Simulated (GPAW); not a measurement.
## A GW run on BiP (buckled honeycomb monolayer) in GPAW, with inputs changed

Aim: change inputs of a GW run on BiP (buckled honeycomb monolayer) and see what moves.

Program: GPAW 26.7.0. Level of theory: PBE and many-body steps on it, plane waves. Results are calculated unless marked as measured.

## (1) Set-up

The cell holds 2 atoms: 1 P and 1 Bi. Its edges and angles: a = 3.879 Å, b = 3.879 Å, c = 12.400 Å, α = 90.0°, β = 90.0°, γ = 120.0°. Vacuum lies along c.

As a file:

```xyz
2
Lattice="3.8789 0.0000 0.0000 -1.9395 3.3592 0.0000 0.0000 0.0000 12.4000" Properties=species:S:1:pos:R:3
P     0.0000    2.2395    5.4613
Bi    1.9395    1.1197    6.9386
```

The structure was relaxed with PBE. The runs that relaxed it are not among those shown. Spin-orbit coupling is left out unless a step names it.

## (2) Base

This step: GPAW 26.7.0; G0W0 on PBE, plane waves, PAW.

Now the one-shot GW correction: screening in the RPA, then the self-energy of the levels asked for.

Contents of run.py:

```python
import json
import numpy as np
from gpaw.mpi import world
from gpaw.response.g0w0 import G0W0

gw = G0W0('full.gpw',
    filename='gw',
    kpts=[0],
    bands=(8, 12),
    ecut=24,
    nbands=43,
    truncation='2D',
    integrate_gamma='sphere',
    q0_correction=True,
    frequencies={'type': 'nonlinear', 'domega0': 0.15, 'omega2': 15.0},
    eta=0.1,
    nblocksmax=True)
gw.calculate()
res = {mode: {k: v for k, v in r.items() if k != 'sigma_eskwn'}
       for mode, r in gw.all_results.items()}

if world.rank == 0:
    with open('result.json', 'w') as f:
        json.dump(res, f, default=lambda x: x.tolist())
```

Launch:

```
$ mpirun -n 4 gpaw python run.py
```

Numbers of over 12 decimals in the logs are rounded to 6 here.

Output:

```text
Using integrator: PointIntegrator
NonLinearFrequencyDescriptor(from 0.000 to 43.686 eV, 133 points)
Nonperiodic BCs:  [False False  True]
Using integrator: PointIntegrator
NonLinearFrequencyDescriptor(from 0.000 to 43.686 eV, 133 points)
Nonperiodic BCs:  [False False  True]
Applying analytical 2D correction to W:
    Evaluating Gamma point contribution to W on a 21x21x1 grid
  ___  _ _ _
 |   || | | |
 | | || | | |
 |__ ||_____|
 |___|

BZ k-points: Symmetries present (total): 6

  [... matrices ...]
36 k-points: 6 x 6 x 1 Monkhorst-Pack grid + [1/12,1/12,0.000000]
7 k-points in the irreducible part of the Brillouin zone
       k-points in crystal coordinates                weights
   0:     0.00000000    0.00000000    0.00000000          1/36
   1:     0.16666667    0.00000000    0.00000000          6/36
   2:     0.33333333   -0.16666667    0.00000000          6/36
   3:     0.33333333    0.00000000    0.00000000          6/36
   4:     0.33333333    0.33333333    0.00000000          2/36
   5:     0.50000000    0.33333333    0.00000000         12/36
   6:     0.50000000    0.50000000    0.00000000          3/36

Distributing spins, k-points and bands (1 x 1 x 4) over 1 process
Number of blocks: 4

Quasi particle states:
k-points (IBZ indices): [0]
Band range: (8, 12)
  [... matrices ...]
Computational parameters:
Plane wave cut-off: 24 eV
Number of bands: 43
Coulomb cutoff: 2D
Broadening: 0.1 eV

fxc modes: GW
Kernel: RPA
Using full-frequency real axis integration
Summing all q:

Calculating screened Coulomb potential
2D Coulomb truncation
NonLinearFrequencyDescriptor(from 0.000 to 43.686 eV, 133 points)
Removing empty qpoint cache files...

Calculating chi0 body with:
    Ground state adapter containing:
    Number of spins: 1
    Number of kpoints: 36
    Number of irreducible kpoints: 7
    Number of completely occupied states: 10
    Number of partially occupied states: 10
    Occupied states memory: 3.84521484375 M / cpu

    Linear response parametrization:
    q_c: [1.3877787807814457e-17, 1.3877787807814457e-17, 0.0]
    Number of frequency points: 133
    Planewave cutoff: 24.0
    Number of bands: 43
    Number of planewaves: 51
    Broadening (eta): 0.1
    comm.size: 4
    kncomm.size: 1
    blockcomm.size: 4

    Memory estimate of potentially large arrays:
        chi0_wGG: 1.319630 M / cpu
Integrating chi0 body.

Symmetries of q_c:
    Direct symmetries (Uq -> q): 6
    Indirect symmetries (TUq -> q): 6
In total 12 allowed symmetries.

  [... matrices ...]
7 groups of equivalent kpoints. 80.555556% reduction.

Integral kind: spectral function
Integrating chi0 head and wings.

Symmetries of q_c:
    Direct symmetries (Uq -> q): 6
    Indirect symmetries (TUq -> q): 6
In total 12 allowed symmetries.

  [... matrices ...]
7 groups of equivalent kpoints. 80.555556% reduction.

Integral kind: spectral function wings

Calculating chi0 body with:
    Ground state adapter containing:
    Number of spins: 1
    Number of kpoints: 36
    Number of irreducible kpoints: 7
    Number of completely occupied states: 10
    Number of partially occupied states: 10
[... the further q-points ...]

Results:
f:      Occupation numbers
eps:     KS-eigenvalues [eV]
vxc:     KS vxc [eV]
exx:     Exact exchange [eV]
sigma:   Self-energies [eV]
dsigma:  Self-energy derivatives
Z:       Renormalization factors
qp:      QP-energies [eV]

k-point 0 (0): (0.000, 0.000, 0.000)                GW
band       f     eps     vxc     exx   sigma  dsigma       Z      qp
                                                                   GW
   8   1.000  -1.629 -14.236 -15.473   1.508  -0.368   0.731  -1.431
   9   1.000  -1.629 -14.236 -15.473   1.508  -0.368   0.731  -1.431
  10   0.000  -0.130 -12.376  -8.911  -2.050  -0.338   0.747   0.928
  11   0.000   1.962 -13.475  -9.212  -2.448  -0.407   0.711   3.252
```

It took 15 s on 4 MPI ranks of Arm Neoverse V1, shared host; peak memory 1.1 GiB; 61 s of CPU time.

This step gave:

| Property | Result |
| --- | --- |
| G0W0 gap on the points computed | 2.359 eV |
| least direct G0W0 gap on the computed points | 2.359 eV |
| Z at the valence top | 0.7308 |
| Z at the conduction bottom | 0.7472 |
| starting gap on the mesh | 1.499 eV |
| k of the valence top | 0, 0, 0 |
| k of the conduction bottom | 0, 0, 0 |

The gap on the mesh goes from 1.50 eV to 2.36 eV, a correction of +0.86 eV.

## (3) Point outside the list

Changes to run.py since step 2:

```diff
@@ -7,6 +7,6 @@
     filename='gw',
-    kpts=[0],
+    kpts=[12],
     bands=(8, 12),
-    ecut=24,
-    nbands=43,
+    ecut=32,
+    nbands=66,
     truncation='2D',
```

Launch:

```
$ mpirun -n 4 gpaw python run.py
```

Output:

```text
Using integrator: PointIntegrator
NonLinearFrequencyDescriptor(from 0.000 to 51.722 eV, 143 points)
Nonperiodic BCs:  [False False  True]
Using integrator: PointIntegrator
NonLinearFrequencyDescriptor(from 0.000 to 51.722 eV, 143 points)
Nonperiodic BCs:  [False False  True]
Applying analytical 2D correction to W:
    Evaluating Gamma point contribution to W on a 21x21x1 grid
  ___  _ _ _
 |   || | | |
 | | || | | |
 |__ ||_____|
 |___|

--- the script ended with ---
IndexError: index 12 is out of bounds for axis 0 with size 7
```

Wall time 12 s (4 MPI ranks); peak memory 0.69 GiB.

The run stopped with an error after 12 s.

The program's words: IndexError: index 12 is out of bounds for axis 0 with size 7

The fault put into this input: point outside the list.

## (4) The runs together

Times are wall times on 4 MPI ranks of Arm Neoverse V1, shared host, good to a factor of about two.

```
 run   mesh  bands  screening cutoff (eV)  DFT gap (eV)  gap on the mesh (eV)  direct (eV)  time
base  6×6×1     43                     24         1.499                 2.359        2.359  15 s
```

## (5) Results

| Item | Value |
| --- | --- |
| base | 2.359 eV |
| known limits | not at the basis limit; no spin-orbit coupling |

**Reading.** Bands and cutoff are finite, so the gap is not at the basis limit. The miss can reach some tenths of an eV and take either sign; the mesh is an error of its own. These stock PAW sets were not made for GW. In the G0W0 run levels were corrected at 1 k point alone, so a gap called «on the mesh» is the least over those, and an edge elsewhere would be missed. Mesh or cutoff lie under what a gap needs, so these runs test behaviour and cost; their gaps are not to be quoted. Where an edge is built on 6p states of lead, bismuth or thallium, scalar-relativistic gaps usually stand too wide, by a few tenths to over one eV. The many-body steps are scalar-relativistic: spin-orbit coupling is not in them.

[Paths, hosts, dates, memory and timing lines, banners, echoed tables and standing remarks are left out of the program output.]

[Logs are printed without paths, hosts, clocks, repeated set-up lines and the standing remarks that a program may print on its own settings, such as how far it seeks lower states.]

[Runs of the session that timed out or met a known fault of the program may be left out.]

[Hosts, paths, dates, database ids (printed as entryN), source tags and the programs' standing remarks are cut or masked in the printed files.]
